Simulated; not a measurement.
**ZrSe2/ZrSe2 (1T bilayer): band gap by G0W0 on PBE**

Aim: the quasiparticle gap of ZrSe2/ZrSe2 (1T bilayer), starting from PBE.

Calculated with an electronic-structure code; PBE, then G0W0 on it, plane waves, PAW.

**1. Starting point**

The cell holds 6 atoms: 2 Zr and 4 Se. Cell: a = 3.790 Å, b = 3.790 Å, c = 46.000 Å, α = 90.0°, β = 90.0°, γ = 120.0°. Regions: layer 1 (ZrSe2), 3 atoms (1 Zr and 2 Se); layer 2 (ZrSe2), 3 atoms (1 Zr and 2 Se). Vacuum lies along c.

The start is a generated structure, not a measured one. At the settings of the band run the largest force is still 0.10 eV/Å. The Coulomb interaction is cut off across the vacuum.

**2. Relaxing the structure**

The structure is relaxed first.

This step: DFT, PBE-D3(BJ), plane waves, PAW; PAW set soft_1.

File input.yaml:

```yaml
crystal:
  lattice:
    - [3.79, 0.0, 0.0]
    - [-1.895, 3.2822362803, 0.0]
    - [0.0, 0.0, 46.0]
  atoms:
    - { symbol: Zr, position: [0.0, 0.0, 0.4319565218] }
    - { symbol: Se, position: [0.3333333333, 0.6666666667, 0.4663043478] }
    - { symbol: Se, position: [0.6666666667, 0.3333333333, 0.3976086956] }
    - { symbol: Zr, position: [0.6666666667, 0.3333333333, 0.5680434782] }
    - { symbol: Se, position: [0.0, 0.0, 0.6023913044] }
    - { symbol: Se, position: [0.3333333333, 0.6666666667, 0.5336956522] }
  periodic: [true, true, false]
kpoints:
  mp_grid: { grid: [6, 6, 1] }
hamiltonian:
  xc: pbe
  dispersion: d3bj
  pseudopotentials: { kind: paw, paw: { folder: soft_1 } }
scf:
  occupations: { method: fermi_dirac, width: 0.02 }
relax:
  f_tol: 0.01
  max_steps: 100
  cell: {}
```

The run is started by

```
$ dft run input.yaml --threads 4 --pin off --max-ram 17510MiB --backend cpu --events-out ev --progress --plain --runs-dir out
```

Numbers of over 12 decimals in the logs are rounded to 6 here.

Log:

```text
Engine: dft, aarch64-unknown-linux-gnu
Pseudopotentials: kind: paw
Pseudopotential: Zr, paw, valence charge 12, recommended cutoff 420 eV (normal), soft_1/Zr.paw
Pseudopotential: Se, paw, valence charge 16, recommended cutoff 420 eV (normal), soft_1/Se.paw
Functional definition: PBE
  parameter kappa = 0.804
  parameter beta = 0.066725
  exchange = pbe_x(kappa = kappa, mu = beta*pi^2/3)
  correlation = pbe_c(beta = beta)
Crystal: 6 atoms, lattice volume = 572.225 Å³
Basis set: ecut = 420 eV, 11205 PW (Γ), exchange–correlation on 54×54×640 points (8 copies of the dense FFT grid, shifted against one another)
Bands: 53, of which v1, the nominal top of the filled ones, is band 44 counted from 1 (43 counted from 0)
Symmetry: 12 space group operations
Space group: P-3m1 (ITA 164), of the structure as read, at distance tolerance 8.3e-5 Å
k-points: 7 of 36
Non-local potential: Zr, projectors of the file, l = 0: 3, l = 1: 2, l = 2: 2, l = 3: 1
Non-local potential: Se, projectors of the file, l = 0: 2, l = 1: 2, l = 2: 3, l = 3: 1
PAW form: soft (Blöchl's): semilocal exchange-correlation on the pseudo side does not see the compensation charge
PAW one-centre angular grid: Zr, 590 points (default); XC on 64 Gauss nodes
PAW one-centre angular grid: Se, 590 points (default); XC on 64 Gauss nodes
Initial density: superposition of atomic densities (neutral atoms: chi_scale 0, normalization atom)
Initial wavefunctions: pseudopotential atomic-orbital guess
Functional: x = pbe(κ = 0.804, μ = 0.219515), c = pbe(β = 0.066725)
SCF iter   1: F=—  HF=-30254.901115 eV  |F-HF|=—  |Δ(HF+E_count)|=         —  Δρ=1.97e-2  dr2=3.45e0  ethr=3.10e-3  ⟨swp⟩=13.9  Hψ=1973  notcnv=0
preconditioner: auto → Resta (q_TF=auto, 1.997 Å⁻¹)  ε∞=2.2  [insulator: Δε(μ)=0.936 eV  Ē_g=8.167 eV  σ=0.020 eV  W_gap=1.00  n_scr=82 (ndim 8)  ℏωp=8.8 eV  f_vac=0.714  D(μ)=0.00/eV (n_scr^D=0)  ε∞_Penn≈2.2  vacuum switching on, ρ_ref=4.8e-3 e/Å³]
SCF iter   2: F=—  HF=-30254.043503 eV  |F-HF|=—  |Δ(HF+E_count)|=   8.58e-1  Δρ=8.38e-3  dr2=6.60e-1  ethr=3.10e-3  ⟨swp⟩=4.4  Hψ=819  notcnv=0  defer=21
SCF iter   3: F=—  HF=-30253.982953 eV  |F-HF|=—  |Δ(HF+E_count)|=   6.06e-2  Δρ=5.13e-3  dr2=2.72e-1  ethr=7.50e-4  ⟨swp⟩=3.4  Hψ=622  notcnv=0  defer=21
SCF iter   4: F=—  HF=-30253.954463 eV  |F-HF|=—  |Δ(HF+E_count)|=   2.85e-2  Δρ=2.01e-3  dr2=4.91e-2  ethr=3.09e-4  ⟨swp⟩=3.9  Hψ=647  notcnv=0  defer=21
SCF iter   5: F=—  HF=-30253.958733 eV  |F-HF|=—  |Δ(HF+E_count)|=   4.27e-3  Δρ=1.15e-3  dr2=6.01e-2  ethr=5.58e-5  ⟨swp⟩=4.0  Hψ=672  notcnv=0  defer=23
SCF iter   6: F=—  HF=-30253.953855 eV  |F-HF|=—  |Δ(HF+E_count)|=   4.88e-3  Δρ=3.12e-4  dr2=2.76e-3  ethr=5.58e-5  ⟨swp⟩=2.7  Hψ=480  notcnv=0  defer=23
SCF iter   7: F=—  HF=-30253.953835 eV  |F-HF|=—  |Δ(HF+E_count)|=   1.96e-5  Δρ=1.11e-4  dr2=1.56e-4  ethr=3.14e-6  ⟨swp⟩=2.9  Hψ=527  notcnv=0  defer=23
SCF iter   8: F=—  HF=-30253.953900 eV  |F-HF|=—  |Δ(HF+E_count)|=   6.44e-5  Δρ=2.53e-5  dr2=1.21e-5  ethr=1.77e-7  ⟨swp⟩=3.0  Hψ=623  notcnv=0  defer=23
SCF iter   9: F=—  HF=-30253.953973 eV  |F-HF|=—  |Δ(HF+E_count)|=   7.35e-5  Δρ=6.28e-6  dr2=6.65e-7  ethr=1.38e-8  ⟨swp⟩=2.9  Hψ=578  notcnv=0  defer=23
SCF iter  10: F=-30253.953973 eV  HF=-30253.953973 eV  |F-HF|=7.28e-9  |Δ(HF+E_count)|=   6.70e-8  Δρ=1.67e-6  dr2=3.35e-8  ethr=1.14e-10  ⟨swp⟩=7.6  Hψ=1674  notcnv=0
SCF 1 converged in 10 iterations: F = -30253.953973 eV  dr2 = 3.35e-8
  greatest PAW one-centre occupation: 1.000 electrons in one spin orbital (limit 2), on the Se atom at site 5 (counted from 0), in its partial waves of l = 2
relax step   1: F+E_penalty+E_count = -30253.95397338 eV  Δ(F+E_penalty+E_count) = +0.000e0 eV  max|allowed force component| = 3.885e-1 eV/Å  Δτ_max = 0.0000 Å  P = -1.747 N/m  Ω = 572.225 Å³  fix = [c, alpha, beta]  reactions: c +0.000 N/m  (10 SCF iters, dr2 threshold 1.00e-7 eV, accepted)
[...]
relax step   2: F+E_penalty+E_count = -30253.97587296 eV  Δ(F+E_penalty+E_count) = -2.190e-2 eV  max|allowed force component| = 5.272e-1 eV/Å  Δτ_max = 0.1902 Å  P = +1.485 N/m  Ω = 564.878 Å³  energy of the carried Pulay correction = +1.013e-4 eV  fix = [c, alpha, beta]  reactions: c +0.000 N/m  (8 SCF iters, dr2 threshold 6.00e-7 eV, accepted)
[...]
relax step   3: F+E_penalty+E_count = -30254.00719701 eV  Δ(F+E_penalty+E_count) = -3.132e-2 eV  max|allowed force component| = 9.094e-2 eV/Å  Δτ_max = 0.0323 Å  P = -0.352 N/m  Ω = 567.228 Å³  energy of the carried Pulay correction = +6.874e-5 eV  fix = [c, alpha, beta]  reactions: c -0.000 N/m  (7 SCF iters, dr2 threshold 6.00e-7 eV, accepted)
[...]
relax step   4: F+E_penalty+E_count = -30254.00930991 eV  Δ(F+E_penalty+E_count) = -2.113e-3 eV  max|allowed force component| = 2.571e-2 eV/Å  Δτ_max = 0.0340 Å  P = -0.493 N/m  Ω = 566.357 Å³  energy of the carried Pulay correction = +8.079e-5 eV  fix = [c, alpha, beta]  reactions: c -0.000 N/m  (7 SCF iters, dr2 threshold 5.17e-7 eV, accepted)
[...]
relax step   5: F+E_penalty+E_count = -30254.01080893 eV  Δ(F+E_penalty+E_count) = -1.499e-3 eV  max|allowed force component| = 1.375e-2 eV/Å  Δτ_max = 0.0075 Å  P = -0.129 N/m  Ω = 563.443 Å³  energy of the carried Pulay correction = +1.212e-4 eV  fix = [c, alpha, beta]  reactions: c -0.000 N/m  (7 SCF iters, dr2 threshold 1.61e-7 eV, accepted)
[...]
relax step   6: F+E_penalty+E_count = -30254.01091623 eV  Δ(F+E_penalty+E_count) = -1.073e-4 eV  max|allowed force component| = 5.976e-4 eV/Å  Δτ_max = 0.0017 Å  P = +0.001 N/m  Ω = 562.546 Å³  energy of the carried Pulay correction = +1.337e-4 eV  fix = [c, alpha, beta]  reactions: c +0.000 N/m  (6 SCF iters, dr2 threshold 1.18e-8 eV, accepted)
[...]
relax step   7: F+E_penalty+E_count = -30254.01078300 eV  Δ(F+E_penalty+E_count) = +1.332e-4 eV  max|allowed force component| = 6.688e-4 eV/Å  Δτ_max = 0.0000 Å  P = +0.002 N/m  Ω = 562.546 Å³  fix = [c, alpha, beta]  reactions: c +0.000 N/m  stress off target by 1.77e-3 N/m on what of the cell is left free  SCF on the basis re-selected at this cell (its energy is not comparable with the rows above)  (7 SCF iters)
basis re-selected at this cell: Δ(F+E_penalty+E_count) = +1.332e-4 eV, ΔP = +0.001 N/m vs the last step (what re-selecting the basis moved, of the pressure what is left beyond the Pulay correction that the steps carried, after the strain that the cell walked since its last selection, with what the two solves' SCF thresholds leave and, on support functions, any second-order correction that the steps lacked; it is no m [...]
SCF converged after 7 iterations
Free energy (F): -30254.010783 eV
Harris-Foulkes:  -30254.010783 eV  (|F-HF|=6.08e-10)
Internal energy: -30254.010750 eV  (E = F + TS)
E sigma→0 (E₀):  -30254.010766 eV
Entropy (-TS):   -0.000033 eV (-0.006 meV/atom)
Fermi energy:    -5.384650 eV
--- Per-component energies (eV) ---
  E_band       = -3048.020872
  E_kinetic    = 1075.170505
  E_local      = -433602.503454  (includes V_loc(G=0)·N_el)
  E_nonlocal   = -1272.449419
  E_hartree    = 216210.324151
  E_xc         = -652.003636
  E_vxc        = -729.746741  (∫ρ·V_xc dr)
  E_paw        = -14446.555506  (= ΣΔE_a)
  E_vpaw       = -939.138399  (= ΣTr[D̂ρ^β])
  E_aug_tail   = -0.001556  (compensation charges beyond the density's cutoff)
  E_ewald      = 202435.897252
  E_disp       = -1.889087  (pairwise vdW)
  E_smearing   = -0.000033  (= −TS)
  E_closure    = -0.000000  (closes the sum)
  Σ components = -30254.010783   (vs F -30254.010783, Δ=0.00e0)
--- Forces (eV/Å), atoms counted from 1 ---
  atom   1  Zr    -0.00000000    -0.00000000     0.00010240
  atom   2  Se    -0.00000000    -0.00000000     0.00066879
  atom   3  Se     0.00000000     0.00000000    -0.00051816
  atom   4  Zr     0.00000000     0.00000000    -0.00010240
  atom   5  Se     0.00000000    -0.00000000     0.00051816
  atom   6  Se     0.00000000     0.00000000    -0.00066879
  max |Σ_I F_I| component: 8.67e-19 eV/Å
--- 2D stress c σ (N/m, compression-positive) ---
        0.001771       0.000000      -0.000000
        0.000000       0.001771      -0.000000
       -0.000000      -0.000000       0.000000
  P = ½ c Tr σ = 0.0018 N/m
--- Relaxed structure (6 steps of the walk, 6 accepted, 1 SCFs on fresh bases) ---
  F+E_penalty+E_count = -30254.01078300 eV   max|allowed force component| = 6.688e-4 eV/Å   (the final SCF, on the basis selected at the relaxed cell)
  cell:  # Å, volume = 562.5457 Å³
    - [3.757809, 0, 0]
    - [-1.878904, 3.254358, 0]
    - [0, 0, 46.0]
  atoms:
    - { symbol: Zr, position: [0, 0, 0.427987] }
    - { symbol: Se, position: [0.333333, 0.666667, 0.462436] }
    - { symbol: Se, position: [0.666667, 0.333333, 0.393379] }
    - { symbol: Zr, position: [0.666667, 0.333333, 0.572013] }
    - { symbol: Se, position: [0, 0, 0.606621] }
    - { symbol: Se, position: [0.333333, 0.666667, 0.537564] }
```

The job ended after 23 s (4 threads of Arm Neoverse V1, shared host; peak memory 1.1 GiB).

The steps of the relaxation:

```tsv
step	energy less that of the first step (eV)	largest force component (eV/Å)	volume (Å³)
1	0.0000	0.3885	572.23
2	-0.0219	0.5272	564.88
3	-0.0532	0.0909	567.23
4	-0.0553	0.0257	566.36
5	-0.0568	0.0138	563.44
6	-0.0569	0.0006	562.55
7*	-0.0568	0.0007	562.55
```

Relaxation steps marked * repeat the geometry before them on a plane-wave basis chosen anew for their cell, so energy and pressure can jump there.

Forces are held to the 12 operations that the run works with; a distortion that breaks them can't arise in this run.

```tsv
cell as run	before	after	change
a (Å)	3.790	3.758	-0.8 %
b (Å)	3.790	3.758	-0.8 %
```

The atoms that moved most (Å, along periodic axes as changes of fractional coordinates times the final cell, across vacuum about the mean position):

```tsv
atom	dx	dy	dz	length
Se5	0.000	0.000	0.195	0.195
Se3	0.000	0.000	-0.195	0.195
Zr1	0.000	0.000	-0.183	0.183
Zr4	0.000	0.000	0.183	0.183
Se6	0.000	0.000	0.178	0.178
Se2	0.000	0.000	-0.178	0.178
```

The relaxed structure:

```xyz
6
Lattice="3.7578 0.0000 0.0000 -1.8789 3.2544 0.0000 0.0000 0.0000 46.0000" Properties=species:S:1:pos:R:3
Zr    0.0000    0.0000   19.6874
Se    0.0000    2.1696   21.2721
Se    1.8789    1.0848   18.0954
Zr    1.8789    1.0848   26.3126
Se    0.0000    0.0000   27.9046
Se    0.0000    2.1696   24.7279
```

**3. The PBE band structure**

Levels along a band path and on the mesh show where this functional puts the band edges.

This step: DFT, PBE, plane waves, PAW; PAW set soft_1.

The cell differs from the one that the last finished run ended in (c 46.000 → 42.800 Å).

File input.yaml:

```yaml
crystal:
  lattice:
    - [3.7578087134, 0.0, 0.0]
    - [-1.8789043567, 3.2543578084, 0.0]
    - [0.0, 0.0, 42.8]
  atoms:
    - { symbol: Zr, position: [0.0, 0.0, 0.4226033834] }
    - { symbol: Se, position: [0.3333333333, 0.6666666667, 0.4596277667] }
    - { symbol: Se, position: [0.6666666667, 0.3333333333, 0.3854074656] }
    - { symbol: Zr, position: [0.6666666667, 0.3333333333, 0.5773966166] }
    - { symbol: Se, position: [0.0, 0.0, 0.6145925344] }
    - { symbol: Se, position: [0.3333333333, 0.6666666667, 0.5403722333] }
  periodic: [true, true, false]
kpoints:
  mp_grid: { grid: [6, 6, 1] }
  band_path:
    path:
      - [0, 0, 0]
      - [0.5, 0, 0]
      - [0.3333333333333, 0.3333333333333, 0]
      - [0, 0, 0]
    npoints: 10
hamiltonian:
  xc: pbe
  pseudopotentials: { kind: paw, paw: { folder: soft_1 } }
scf:
  occupations: { method: fermi_dirac, width: 0.02 }
  n_extra_bands: 6
output:
  eigenvalues: true
  forces: true
  stress: true
  write_density: true
  write_potential: true
  elf: true
  volumetric_format: npy
```

Log:

```text
[...]
Crystal: 6 atoms, lattice volume = 523.412 Å³
Basis set: ecut = 420 eV, 10283 PW (Γ), exchange–correlation on 54×54×576 points (8 copies of the dense FFT grid, shifted against one another)
Bands: 50, of which v1, the nominal top of the filled ones, is band 44 counted from 1 (43 counted from 0)
Symmetry: 12 space group operations
[...]
k-points: 7 of 36
[...]
SCF iter   1: F=—  HF=-30253.075481 eV  |F-HF|=—  |Δ(HF+E_count)|=         —  Δρ=2.06e-2  dr2=3.38e0  ethr=3.10e-3  ⟨swp⟩=11.0  Hψ=1669  notcnv=0
[...]
SCF iter  10: F=-30252.121702 eV  HF=-30252.121702 eV  |F-HF|=2.58e-8  |Δ(HF+E_count)|=   4.31e-7  Δρ=1.23e-6  dr2=1.92e-8  ethr=1.14e-10  ⟨swp⟩=24.4  Hψ=3520  notcnv=0
SCF 1 converged in 10 iterations: F = -30252.121702 eV  dr2 = 1.92e-8
[...]
NSCF: frozen V_eff on 31 k-points
SCF converged after 10 iterations
Free energy (F): -30252.121702 eV
[...]
Internal energy: -30252.121668 eV  (E = F + TS)
E sigma→0 (E₀):  -30252.121685 eV
Entropy (-TS):   -0.000033 eV (-0.006 meV/atom)
Fermi energy:    -5.384663 eV
[...]
--- Forces (eV/Å), atoms counted from 1 ---
  atom   1  Zr    -0.00000000    -0.00000000    -0.05486926
  atom   2  Se     0.00000000    -0.00000000    -0.00896589
  atom   3  Se    -0.00000000     0.00000000    -0.09518638
  atom   4  Zr     0.00000000     0.00000000     0.05486926
  atom   5  Se     0.00000000    -0.00000000     0.09518638
  atom   6  Se     0.00000000     0.00000000     0.00896589
  max |Σ_I F_I| component: 1.39e-17 eV/Å
--- 2D stress c σ (N/m, compression-positive) ---
        2.610162       0.000000       0.000000
       -0.000000       2.610162       0.000000
        0.000000       0.000000       0.000000
  P = ½ c Tr σ = 2.6102 N/m
--- Band table (eV; the first three rows and the last of 7) ---
  k-point 0: bands = [... 40 lower, -5.6125, -5.6125, -5.5250, -5.5250, -4.4607, -4.4607, -4.4601, -4.4601, ... 2 higher]
  k-point 1: bands = [... 40 lower, -6.6757, -6.2810, -6.2147, -5.9760, -4.5481, -4.4883, -3.7191, -3.6858, ... 2 higher]
  k-point 2: bands = [... 40 lower, -7.0189, -6.6840, -6.6108, -6.5273, -5.0397, -4.9003, -3.1216, -3.0936, ... 2 higher]
  k-point 6: bands = [... 40 lower, -7.7377, -7.6131, -7.6131, -7.2797, -3.6734, -3.6734, -3.2765, -3.1507, ... 2 higher]
```

It took 9.4 s on 4 threads; peak memory 1.1 GiB; 36 s of CPU time.

Numbers from this step:

* filled bands: 44
* gap: 0.2885 eV
* valence top at: Γ
* conduction bottom at: M
* least direct gap: 1.064 eV
* cell height: 42.80 Å
* thickness between outer atoms: 9.809 Å
* ionisation potential (top face): 5.525 eV
* electron affinity (top face): 5.236 eV

Over mesh and path the gap is 0.288 eV, from k = Γ to k = (0.500, 0.000, 0.000). The least direct gap found is 1.064 eV, at k = Γ.

The electronic bands at the labelled points (eV, zero at the top of the highest nominally filled band):

```tsv
point	band 41	band 42	band 43	band 44	band 45	band 46	band 47	band 48
Γ	-0.09	-0.09	0.00	0.00	1.06	1.06	1.06	1.06
halfway	-1.18	-1.05	-0.98	-0.60	0.72	0.81	2.17	2.21
M	-1.80	-1.31	-1.15	-1.06	0.29	0.46	2.61	2.61
halfway	-2.28	-2.07	-1.77	-1.43	1.11	1.23	2.53	2.61
K	-2.21	-2.09	-2.09	-1.75	1.85	1.85	2.25	2.37
halfway	-1.84	-1.80	-1.12	-0.66	1.27	1.42	1.66	1.81
Γ	-0.09	-0.09	0.00	0.00	1.06	1.06	1.06	1.06
```

Valence density in the ca plane at fractional y = 0.000, with atoms of Zr and Se within 0.2 Å of it. It is the smooth field of the valence electrons, not physical close to the nuclei.

Values in e/Å³, 6 rows by 16 columns, each cell a mean:
```
0.0 0.0 0.0 0.0 0.0 0.0 0.0 0.1 2.3 2.3 0.1 0.0 0.0 0.0 0.1 0.1
0.0 0.0 0.0 0.0 0.0 0.0 0.1 0.2 0.4 0.4 0.2 0.1 0.0 0.1 0.2 0.2
0.0 0.0 0.0 0.0 0.0 0.0 0.1 0.3 0.2 0.2 0.3 0.1 0.0 0.3 0.4 0.3
0.0 0.0 0.0 0.0 0.0 0.0 0.1 0.3 0.2 0.2 0.3 0.1 0.0 0.2 0.3 0.3
0.0 0.0 0.0 0.0 0.0 0.0 0.1 0.2 0.9 0.8 0.2 0.1 0.0 0.1 0.1 0.1
0.0 0.0 0.0 0.0 0.0 0.0 0.0 0.1 2.8 2.7 0.1 0.0 0.0 0.0 0.1 0.1
```
Columns run along c (16.0 Å, from fractional 0.22 to 0.59 of the cell), rows up along a (3.8 Å). Atoms in or near the plane, at fractional coordinates: Zr at (0.42, 0.00).

ELF in the ca plane at fractional y = 0.000, with atoms of Zr and Se within 0.2 Å of it. It is the smooth field of the valence electrons, not physical close to the nuclei.

Ten even steps from '0' (0.00) to '9' (0.80), each cell a mean:
```
00000000000000000001117968930100000000001137
00000000000000000123323898523321000012332125
00000000000000002457753233247764100246764212
00000000000000024689986312489987301479986211
00000000000000125799997523689997301589996321
00000000000000025789997423689997301589996311
00000000000000013578874211368875200368885211
00000000000000001245532566325542000124553113
00000000000000000012115989821210000001111126
00000000000000000000017835930000000000000137
```
Columns run along c (16.0 Å, from fractional 0.22 to 0.59 of the cell), rows up along a (3.8 Å). Atoms in or near the plane, at fractional coordinates: Zr at (0.42, 0.00).

(Part 1 of 2 ends here.)

[Paths, hosts, dates, memory and timing lines, banners, echoed tables and standing remarks are left out of the program output.]

[Logs are printed without paths, hosts, clocks, repeated set-up lines and the standing remarks that a program may print on its own settings, such as how far it seeks lower states.]

[Runs of the session that timed out or met a known fault of the program may be left out.]

[Cells called generated may have been cut or substituted from an entry of the Crystallography Open Database or the Materials Project.]

[Hosts, paths, dates, database ids (printed as entryN), source tags and the programs' standing remarks are cut or masked in the printed files.]
